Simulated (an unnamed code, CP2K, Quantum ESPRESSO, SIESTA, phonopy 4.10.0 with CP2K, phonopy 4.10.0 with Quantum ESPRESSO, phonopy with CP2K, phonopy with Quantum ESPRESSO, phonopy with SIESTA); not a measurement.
## PbO2 (P-6m2): zone-centre modes from displaced atoms

Aim: the zone-centre modes of PbO2 (P-6m2) from the forces on displaced atoms, in more than one program.

Method: DFT LDA, scalar-relativistic, plane waves, PseudoDojo norm-conserving pseudopotentials (first level), in Quantum ESPRESSO 7.5.

This is a report of a sequence of runs, with most program output left out.

### 1. The structure

The cell holds 3 atoms: 1 Pb and 2 O. Its edges and angles: a = 3.470 Å, b = 3.470 Å, c = 20.000 Å, α = 90.0°, β = 90.0°, γ = 120.0°. Vacuum lies along c.

### 2. A first look

A cheap run with smearing and empty bands tells whether the crystal has a gap, which sets the smearing width and the k meshes later on.

This step: DFT LDA, scalar-relativistic, plane waves, PAW; PAW set soft_1 (unnamed code).

File input.yaml:

```yaml
crystal:
  lattice:
    - [3.47, 0.0, 0.0]
    - [-1.735, 3.00511, 0.0]
    - [0.0, 0.0, 20.0]
  atoms:
    - { symbol: Pb, position: [0.333333, 0.666667, 0.5] }
    - { symbol: O, position: [0.666667, 0.333333, 0.56125] }
    - { symbol: O, position: [0.666667, 0.333333, 0.43875] }
kpoints:
  mp_grid: { grid: [6, 6, 1] }
hamiltonian:
  xc: lda
  pseudopotentials: { kind: paw, paw: { folder: soft_1 }, xc_functional: pbe }
scf:
  occupations: { method: gaussian, width: 0.1 }
output:
  forces: true
  stress: true
  eigenvalues: true
```

Started as:

```console
> dft run input.yaml --threads 2 --pin off --max-ram 5120MiB --backend cpu --events-out ev --progress --plain --runs-dir out
```

Wall time 1.7 s (2 threads of Arm Neoverse V1, shared host); peak memory 0.33 GiB.

Numbers from this step:

```
gap on the k-mesh : 0 eV
area per atom     : 3.476 Å²
```

No gap opens on this mesh, so smearing is kept.

### 3. The level's own cell, Quantum ESPRESSO LDA

A level has its own equilibrium cell, which is sought here; levels that aren't relaxed below take the first one's cell. Plane waves with PseudoDojo NC potentials: the basis doesn't move with the atoms and converges with the cutoff.

This step: DFT LDA, scalar-relativistic, plane waves, PseudoDojo norm-conserving pseudopotentials (Quantum ESPRESSO 7.5).

File relax.py:

```python
import os
import numpy as np
from ase.io import read, write
from ase.calculators.espresso import Espresso, EspressoProfile
from ase.constraints import FixSymmetry
from ase.optimize import BFGS
from ase.filters import FrechetCellFilter

def calculator(label):
    return Espresso(profile=EspressoProfile(command='mpirun -n 2 pw.x -nk 2', pseudo_dir=os.path.abspath('pseudo')), directory=label,
                    pseudopotentials={'Pb': 'Pb.upf', 'O': 'O.upf'}, kpts=(15, 15, 1),
                    input_data=dict(ecutwfc=88.0, ecutrho=352.0, occupations='smearing', smearing='fd', degauss=0.00735, conv_thr=1e-10,
                                    mixing_beta=0.7, electron_maxstep=200, tprnfor=True, tstress=True))

atoms = read('POSCAR')
atoms.set_constraint(FixSymmetry(atoms, symprec=1e-3))
atoms.calc = calculator('relax')
opt = BFGS(FrechetCellFilter(atoms, mask=[1, 1, 0, 0, 0, 1]), trajectory='relax.traj')
if not opt.run(fmax=0.002, steps=80):
    raise RuntimeError('relaxation not converged')
print('cell', atoms.cell.cellpar().round(4), 'volume per atom', round(atoms.get_volume() / len(atoms), 4))
```

File POSCAR:

```
Pb O 
 1.0000000000000000
     3.4700000000000002    0.0000000000000000    0.0000000000000000
    -1.7350000000000001    3.0051100000000002    0.0000000000000000
     0.0000000000000000    0.0000000000000000   20.0000000000000000
 Pb  O  
   1   2
Direct
  0.3333330000000000  0.6666670000000000  0.5000000000000000
  0.6666670000000001  0.3333330000000000  0.5612500000000001
  0.6666670000000001  0.3333330000000000  0.4387500000000000
```

Started as:

```console
> python relax.py
```

Relaxation path:

```
step  energy less that of the first step (eV)  largest force (eV/Å)  volume (Å³)
   1                                   0.0000                0.1875       208.55
   2                                  -0.0886                0.0641       205.03
   3                                  -0.4299                0.8580       179.43
   4                                  -0.4465                0.6042       180.27
   5                                  -0.4687                0.0581       178.63
   6                                  -0.4691                0.0011       178.17
```

| cell as run | before | after | change |
| --- | --- | --- | --- |
| a (Å) | 3.470 | 3.207 | -7.6 % |
| b (Å) | 3.470 | 3.207 | -7.6 % |

The atoms that moved most (Å, along periodic axes as changes of fractional coordinates times the final cell, across vacuum about the mean position):

```
atom     dx     dy      dz  length
  O2  0.000  0.000   0.036   0.036
  O3  0.000  0.000  -0.036   0.036
```

Final coordinates:

```cif
data_structure
_symmetry_space_group_name_H-M 'P 1'
_symmetry_Int_Tables_number 1
_cell_length_a 3.2072
_cell_length_b 3.2072
_cell_length_c 20.0000
_cell_angle_alpha 90.000
_cell_angle_beta 90.000
_cell_angle_gamma 120.000
_cell_volume 178.17
loop_
_atom_site_label
_atom_site_type_symbol
_atom_site_fract_x
_atom_site_fract_y
_atom_site_fract_z
_atom_site_occupancy
Pb1 Pb 0.33333 0.66667 0.50000 1
O2 O 0.66667 0.33333 0.56307 1
O3 O 0.66667 0.33333 0.43693 1
```

Worked out from the results:

```
area per atom : 2.969 Å²
```

The cutoff is raised for this step, since the stress converges more slowly than the forces and a low one would shrink the cell.

### 4. Forces on displaced atoms, Quantum ESPRESSO LDA (own cell)

At the zone centre all cells move alike, so single atoms of the unit cell are moved, by 0.02 Å along the few directions that symmetry leaves unlike. In this tall cell the chosen directions point almost along c, so the in-plane shifts are only some thousandths of an Å and the in-plane and shear modes carry more noise.

File forces.py:

```python
import os
import numpy as np
from ase.io import read, write
from ase.calculators.espresso import Espresso, EspressoProfile
from glob import glob

def calculator(label):
    return Espresso(profile=EspressoProfile(command='mpirun -n 2 pw.x -nk 2', pseudo_dir=os.path.abspath('pseudo')), directory=label,
                    pseudopotentials={'Pb': 'Pb.upf', 'O': 'O.upf'}, kpts=(15, 15, 1),
                    input_data=dict(ecutwfc=72.0, ecutrho=288.0, occupations='smearing', smearing='fd', degauss=0.00735, conv_thr=1e-10,
                                    mixing_beta=0.7, electron_maxstep=200, tprnfor=True, tstress=False))

forces = []
for name in sorted(glob('POSCAR-*')):
    atoms = read(name, format='vasp')
    atoms.calc = calculator(name.replace('POSCAR', 'disp'))
    forces.append(atoms.get_forces())
    print(name, 'energy', round(atoms.get_potential_energy(), 6), 'eV  largest force', round(float(abs(forces[-1]).max()), 5), 'eV/A', flush=True)
np.save('forces.npy', np.array(forces))
```

File POSCAR:

```
Pb O 
 1.0000000000000000
     3.2072433650587757    0.0000000000000000    0.0000000000000000
    -1.6036216825293879    2.7775542302599883    0.0000000000000000
     0.0000000000000000    0.0000000000000000   20.0000000000000000
 Pb  O  
   1   2
Direct
  0.3333333333333334  0.6666666666666666  0.5000000000000000
  0.6666666666666666  0.3333333333333334  0.5630726000000000
  0.6666666666666666  0.3333333333333334  0.4369274000000000
```

File displace.py:

```python
import phonopy
from phonopy.interface.calculator import read_crystal_structure, write_supercells_with_displacements

cell, info = read_crystal_structure('POSCAR', interface_mode='vasp')
ph = phonopy.Phonopy(cell, supercell_matrix=[1, 1, 1], primitive_matrix='P')
ph.generate_displacements(distance=0.02)
write_supercells_with_displacements('vasp', ph.supercell, ph.supercells_with_displacements)
ph.save('phonopy_disp.yaml')
print(len(ph.supercells_with_displacements), 'displaced supercells of', len(ph.supercell), 'atoms')
```

Started as:

```console
> python displace.py
> python forces.py
```

The largest force components lie between 0.27 and 0.39 eV/Å.

### 5. From forces to phonons, Quantum ESPRESSO LDA (own cell)

Forces over shifts give the constants, symmetry fills in the rest, and the drift of the forces is removed so that the acoustic modes vanish at Γ.

File phonons.py:

```python
import numpy as np
import phonopy

ph = phonopy.load('phonopy_disp.yaml', produce_fc=False, is_nac=False)
f = np.load('forces.npy')
ph.forces = f - f.mean(axis=1, keepdims=True)
ph.produce_force_constants()
ph.symmetrize_force_constants()
ph.run_qpoints([[0, 0, 0]])
print('THz', np.round(ph.qpoints.frequencies[0], 3))
ph.set_irreps([0, 0, 0], degeneracy_tolerance=0.05)
ph.show_irreps()
```

Started as:

```console
> python phonons.py
```

Worked out from the results:

```
highest optical zone-centre mode (no LO-TO term) : 550.4 cm⁻¹
lowest optical zone-centre mode                  : 45.39 cm⁻¹
```

No LO-TO term; unit eigenvectors of the mass-weighted matrix. The modes at Γ (shares of kinetic energy by element, %):

| mode | frequency (cm⁻¹) | Pb % | O % |
| --- | --- | --- | --- |
| 1 | 0.0 | 87 | 13 |
| 2 | 0.0 | 87 | 13 |
| 3 | 0.0 | 87 | 13 |
| 4 | 45.4 | 0 | 100 |
| 5 | 45.4 | 0 | 100 |
| 6 | 304.6 | 13 | 87 |
| 7 | 304.6 | 13 | 87 |
| 8 | 437.4 | 13 | 87 |
| 9 | 550.4 | 0 | 100 |

Displacements in mode 5 (45.4 cm⁻¹), the largest set to 1:
```
Pb1  0.00  0.00  0.00
O2  -0.30 -1.00  0.00
O3   0.30  1.00  0.00
```

Displacements in mode 9 (550.4 cm⁻¹), the largest set to 1:
```
Pb1  0.00  0.00  0.00
O2   0.00  0.00 -1.00
O3   0.00  0.00  1.00
```

The lowest optical mode at Γ lies at 45 cm⁻¹.

### 6. Relaxing the atoms, CP2K LDA DZVP-MOLOPT-SR-GTH

The cell is kept, and the atoms are brought to rest at this level, so that the force constants belong to its own geometry. Gaussian orbitals (DZVP-MOLOPT-SR-GTH) carry the states and a plane-wave grid the density; both limit the forces.

This step: DFT LDA, Gaussian and plane waves, DZVP-MOLOPT-SR-GTH basis, GTH pseudopotentials (CP2K 2026.2).

File relax.py:

```python
import os
import numpy as np
from ase.io import read, write
from ase.units import Rydberg
from ase.calculators.cp2k import CP2K
from ase.constraints import FixSymmetry
from ase.optimize import BFGS

INP = '''&FORCE_EVAL
 &DFT
  &XC
   &XC_FUNCTIONAL PADE
   &END
  &END
  &MGRID
   REL_CUTOFF 60
  &END
  &QS
   EPS_DEFAULT 1E-12
  &END
  &KPOINTS
   SCHEME MONKHORST-PACK 15 15 1
   GAMMA_CENTERED T
  &END
  &SCF
   EPS_SCF 2E-8
   SCF_GUESS ATOMIC
   ADDED_MOS 8
   &DIAGONALIZATION
   &END
   &MIXING
    METHOD BROYDEN_MIXING
    ALPHA 0.2
    NBUFFER 10
   &END
   &SMEAR
    METHOD FERMI_DIRAC
    ELECTRONIC_TEMPERATURE 1160
   &END
  &END
 &END
&END'''

def calculator(label):
    return CP2K(command='mpirun -n 2 cp2k.psmp -s', label=label, xc=None, basis_set='DZVP-MOLOPT-SR-GTH', basis_set_file='BASIS_MOLOPT',
                potential_file='GTH_POTENTIALS', pseudo_potential='GTH-PADE', cutoff=1200 * Rydberg, max_scf=200,
                stress_tensor=False, print_level='MEDIUM', inp=INP)

atoms = read('POSCAR')
atoms.set_constraint(FixSymmetry(atoms, symprec=1e-3))
atoms.calc = calculator('relax')
opt = BFGS(atoms, trajectory='relax.traj')
if not opt.run(fmax=0.002, steps=80):
    raise RuntimeError('relaxation not converged')
print('cell', atoms.cell.cellpar().round(4), 'volume per atom', round(atoms.get_volume() / len(atoms), 4))
```

POSCAR is that of step 4.

Started as:

```console
> python relax.py
```

Step by step:

```csv
step,energy less that of the first step (eV),largest force (eV/Å)
1,0.0000,0.1770
2,-0.0008,0.1311
3,-0.0017,0.0036
4,-0.0017,0.0001
```

Final coordinates:

```
CELL_PARAMETERS angstrom
3.20724 0.00000 0.00000
-1.60362 2.77755 0.00000
0.00000 0.00000 20.00000
ATOMIC_POSITIONS crystal
Pb 0.33333 0.66667 0.50000
O 0.66667 0.33333 0.56260
O 0.66667 0.33333 0.43740
```

The free energy falls by 0.6 meV an atom, and the optimiser's largest gradient ends at 8.1e-5 eV/Å.

### 7. Forces on displaced atoms, CP2K LDA DZVP-MOLOPT-SR-GTH

In this tall cell the chosen directions point almost along c, so the in-plane shifts are only some thousandths of an Å and the in-plane and shear modes carry more noise.

File forces.py:

```python
import os
import numpy as np
from ase.io import read, write
from ase.units import Rydberg
from ase.calculators.cp2k import CP2K
from glob import glob

INP = '''&FORCE_EVAL
 &DFT
  &XC
   &XC_FUNCTIONAL PADE
   &END
  &END
  &MGRID
   REL_CUTOFF 60
  &END
  &QS
   EPS_DEFAULT 1E-12
  &END
  &KPOINTS
   SCHEME MONKHORST-PACK 15 15 1
   GAMMA_CENTERED T
  &END
  &SCF
   EPS_SCF 2E-8
   SCF_GUESS ATOMIC
   ADDED_MOS 8
   &DIAGONALIZATION
   &END
   &MIXING
    METHOD BROYDEN_MIXING
    ALPHA 0.2
    NBUFFER 10
   &END
   &SMEAR
    METHOD FERMI_DIRAC
    ELECTRONIC_TEMPERATURE 1160
   &END
  &END
 &END
&END'''

def calculator(label):
    return CP2K(command='mpirun -n 2 cp2k.psmp -s', label=label, xc=None, basis_set='DZVP-MOLOPT-SR-GTH', basis_set_file='BASIS_MOLOPT',
                potential_file='GTH_POTENTIALS', pseudo_potential='GTH-PADE', cutoff=1200 * Rydberg, max_scf=200,
                stress_tensor=False, print_level='MEDIUM', inp=INP)

forces = []
for name in sorted(glob('POSCAR-*')):
    atoms = read(name, format='vasp')
    atoms.calc = calculator(name.replace('POSCAR', 'disp'))
    forces.append(atoms.get_forces())
    print(name, 'energy', round(atoms.get_potential_energy(), 6), 'eV  largest force', round(float(abs(forces[-1]).max()), 5), 'eV/A', flush=True)
    atoms.calc.close()
np.save('forces.npy', np.array(forces))
```

File POSCAR:

```
Pb O 
 1.0000000000000000
     3.2072433650587757    0.0000000000000000    0.0000000000000000
    -1.6036216825293879    2.7775542302599883    0.0000000000000000
     0.0000000000000000    0.0000000000000000   20.0000000000000000
 Pb  O  
   1   2
Direct
  0.3333333333333333  0.6666666666666666  0.5000000000000000
  0.6666666666666666  0.3333333333333333  0.5625954000000001
  0.6666666666666666  0.3333333333333333  0.4374046000000000
```

displace.py is that of step 4.

Started as:

```console
> python displace.py
> python forces.py
```

Numbers from this step:

```
net force left over, by displaced cell : 4.00e-5, 0.00125, 0.00355 eV/Å
```

The largest force components lie between 0.27 and 0.36 eV/Å.

### 8. From forces to phonons, CP2K LDA DZVP-MOLOPT-SR-GTH

phonons.py is that of step 5.

Started as:

```console
> python phonons.py
```

Numbers from this step:

```
highest optical zone-centre mode (no LO-TO term) : 562.9 cm⁻¹
lowest optical zone-centre mode                  : -116.7 cm⁻¹
```

No LO-TO term; unit eigenvectors of the mass-weighted matrix. Modes at Γ, with each element's share of the kinetic energy (negative means imaginary):

```
mode  frequency (cm⁻¹)  Pb %  O %
   1            -116.7     0  100
   2            -116.7     0  100
   3               0.0    87   13
   4               0.0    87   13
   5               0.0    87   13
   6             291.4    13   87
   7             291.4    13   87
   8             425.2    13   87
   9             562.9     0  100
```

Displacements in mode 1 (-116.7 cm⁻¹), the largest set to 1:
```
Pb1  0.00  0.00  0.00
O2  -1.00 -0.53  0.00
O3   1.00  0.53  0.00
```

Displacements in mode 8 (425.2 cm⁻¹), the largest set to 1:
```
Pb1  0.00  0.00 -0.15
O2   0.00  0.00  1.00
O3   0.00  0.00  1.00
```

The highest optical mode goes from 550 cm⁻¹ in the first level to 563 cm⁻¹ in the same cell. An imaginary mode of 117i cm⁻¹ appears.

### 9. Side by side: Quantum ESPRESSO LDA PseudoDojo 72 (own cell) and CP2K LDA DZVP-MOLOPT-SR-GTH 1200

Modes are matched by rank at each shared wavevector, so modes of unlike symmetry can be paired where their order differs.

Numbers from this step:

- root-mean-square difference: 94.16 cm⁻¹
- largest difference: 162.1 cm⁻¹

Mode numbers are those of the first run; the acoustic modes at Γ are left out. Frequencies side by side, by row:

```
q (reciprocal lattice)  mode  Quantum ESPRESSO LDA PseudoDojo 72 (own cell) (cm⁻¹)  CP2K LDA DZVP-MOLOPT-SR-GTH 1200 (cm⁻¹)
                 0 0 0     4                                                 45.39                                   -116.7
                 0 0 0     5                                                 45.39                                   -116.7
                 0 0 0     6                                                 304.6                                    291.4
                 0 0 0     7                                                 304.6                                    291.4
                 0 0 0     8                                                 437.4                                    425.2
                 0 0 0     9                                                 550.4                                    562.9
```

The largest difference on the solved modes is 162.1 cm⁻¹, 29 % of the first level's highest frequency, between 45 and 117i cm⁻¹ as paired by rank.

### 10. Relaxing the cell, SIESTA LDA TZP

A level has its own equilibrium cell, which is sought here; levels that aren't relaxed below take the first one's cell. Strictly confined atomic orbitals (TZP) keep the basis small; forces then carry an error of the basis and a ripple from the real-space grid.

This step: DFT LDA, numerical atomic orbitals (TZP), PseudoDojo norm-conserving pseudopotentials converted to PSML (SIESTA 5.4.2).

File relax.py:

```python
import os
import numpy as np
from ase.io import read, write
from ase.units import Rydberg
from ase.calculators.siesta import Siesta
from ase.calculators.siesta.parameters import Species
from ase.constraints import FixSymmetry
from ase.optimize import BFGS
from ase.filters import FrechetCellFilter

def calculator(label):
    return Siesta(label='siesta', directory=label, command='mpirun -n 2 siesta < PREFIX.fdf > PREFIX.out', xc='PW92', basis_set='TZP',
                  energy_shift=0.002 * Rydberg, mesh_cutoff=800 * Rydberg, spin='non-polarized', pseudo_path=os.path.abspath('pseudo'), symlink_pseudos=True,
                  species=[Species(symbol=e, basis_set='TZP', pseudopotential=e + '.psml') for e in ['Pb', 'O']],
                  fdf_arguments={'kgrid.MonkhorstPack': ['15 0 0 0.0', '0 15 0 0.0', '0 0 1 0.0'], 'SCF.DM.Tolerance': 1e-6, 'MaxSCFIterations': 200, 'SCF.MustConverge': True,
                                 'ElectronicTemperature': '0.1 eV', 'SCF.Mixer.Weight': 0.2, 'SCF.Mixer.History': 8, 'Diag.ParallelOverK': True,
                                 'Grid.CellSampling': ['0.5 0.5 0.0', '0.5 0.0 0.5', '0.0 0.5 0.5']})

atoms = read('POSCAR')
atoms.set_constraint(FixSymmetry(atoms, symprec=1e-3))
atoms.calc = calculator('relax')
opt = BFGS(FrechetCellFilter(atoms, mask=[1, 1, 0, 0, 0, 1]), trajectory='relax.traj')
if not opt.run(fmax=0.002, steps=80):
    raise RuntimeError('relaxation not converged')
print('cell', atoms.cell.cellpar().round(4), 'volume per atom', round(atoms.get_volume() / len(atoms), 4))
```

File POSCAR:

```
Pb O 
 1.0000000000000000
     3.2072433650587757    0.0000000000000000    0.0000000000000000
    -1.6036216825293879    2.7775542302599883    0.0000000000000000
     0.0000000000000000    0.0000000000000000   20.0000000000000000
 Pb  O  
   1   2
Direct
  0.3333333333333334  0.6666666666666666  0.5000000000000000
  0.6666666666666666  0.3333333333333334  0.5630726000000000
  0.6666666666666666  0.3333333333333334  0.4369274000000000
```

Started as:

```console
> python relax.py
```

Hardware: 2 MPI ranks.

Relaxation path:

```csv
step,energy less that of the first step (eV),largest force (eV/Å),volume (Å³)
1,0.0000,0.3087,178.17
2,-0.0053,0.2061,178.76
3,-0.0119,0.0512,180.52
4,-0.0122,0.0570,180.75
5,-0.0126,0.0380,181.35
6,-0.0126,0.0132,181.46
7,-0.0127,0.0008,181.44
```

```csv
cell as run,before,after,change
a (Å),3.207,3.237,+0.9 %
b (Å),3.207,3.237,+0.9 %
```

The atoms that moved most (Å, along periodic axes as changes of fractional coordinates times the final cell, across vacuum about the mean position):

```csv
atom,dx,dy,dz,length
O2,0.000,0.000,0.011,0.011
O3,0.000,0.000,-0.011,0.011
```

Final coordinates:

```
CELL_PARAMETERS angstrom
3.23660 0.00000 0.00000
-1.61830 2.80298 0.00000
0.00000 0.00000 20.00000
ATOMIC_POSITIONS crystal
Pb 0.33333 0.66667 0.50000
O 0.66667 0.33333 0.56363
O 0.66667 0.33333 0.43637
```

Worked out from the results:

* area per atom: 3.024 Å²

The free energy falls by 4.2 meV an atom, and the optimiser's largest gradient, the cell's included, ends at 0.001 eV/Å.

[end of part 1 of 2]

[Host names and launcher messages were left out of these logs when they were recorded.]

[Logs are printed without paths, hosts, clocks, repeated set-up lines and the standing remarks that a program may print on its own settings, such as how far it seeks lower states.]

[Hosts, paths, dates, database ids (printed as entryN), source tags and the programs' standing remarks are cut or masked in the printed files.]
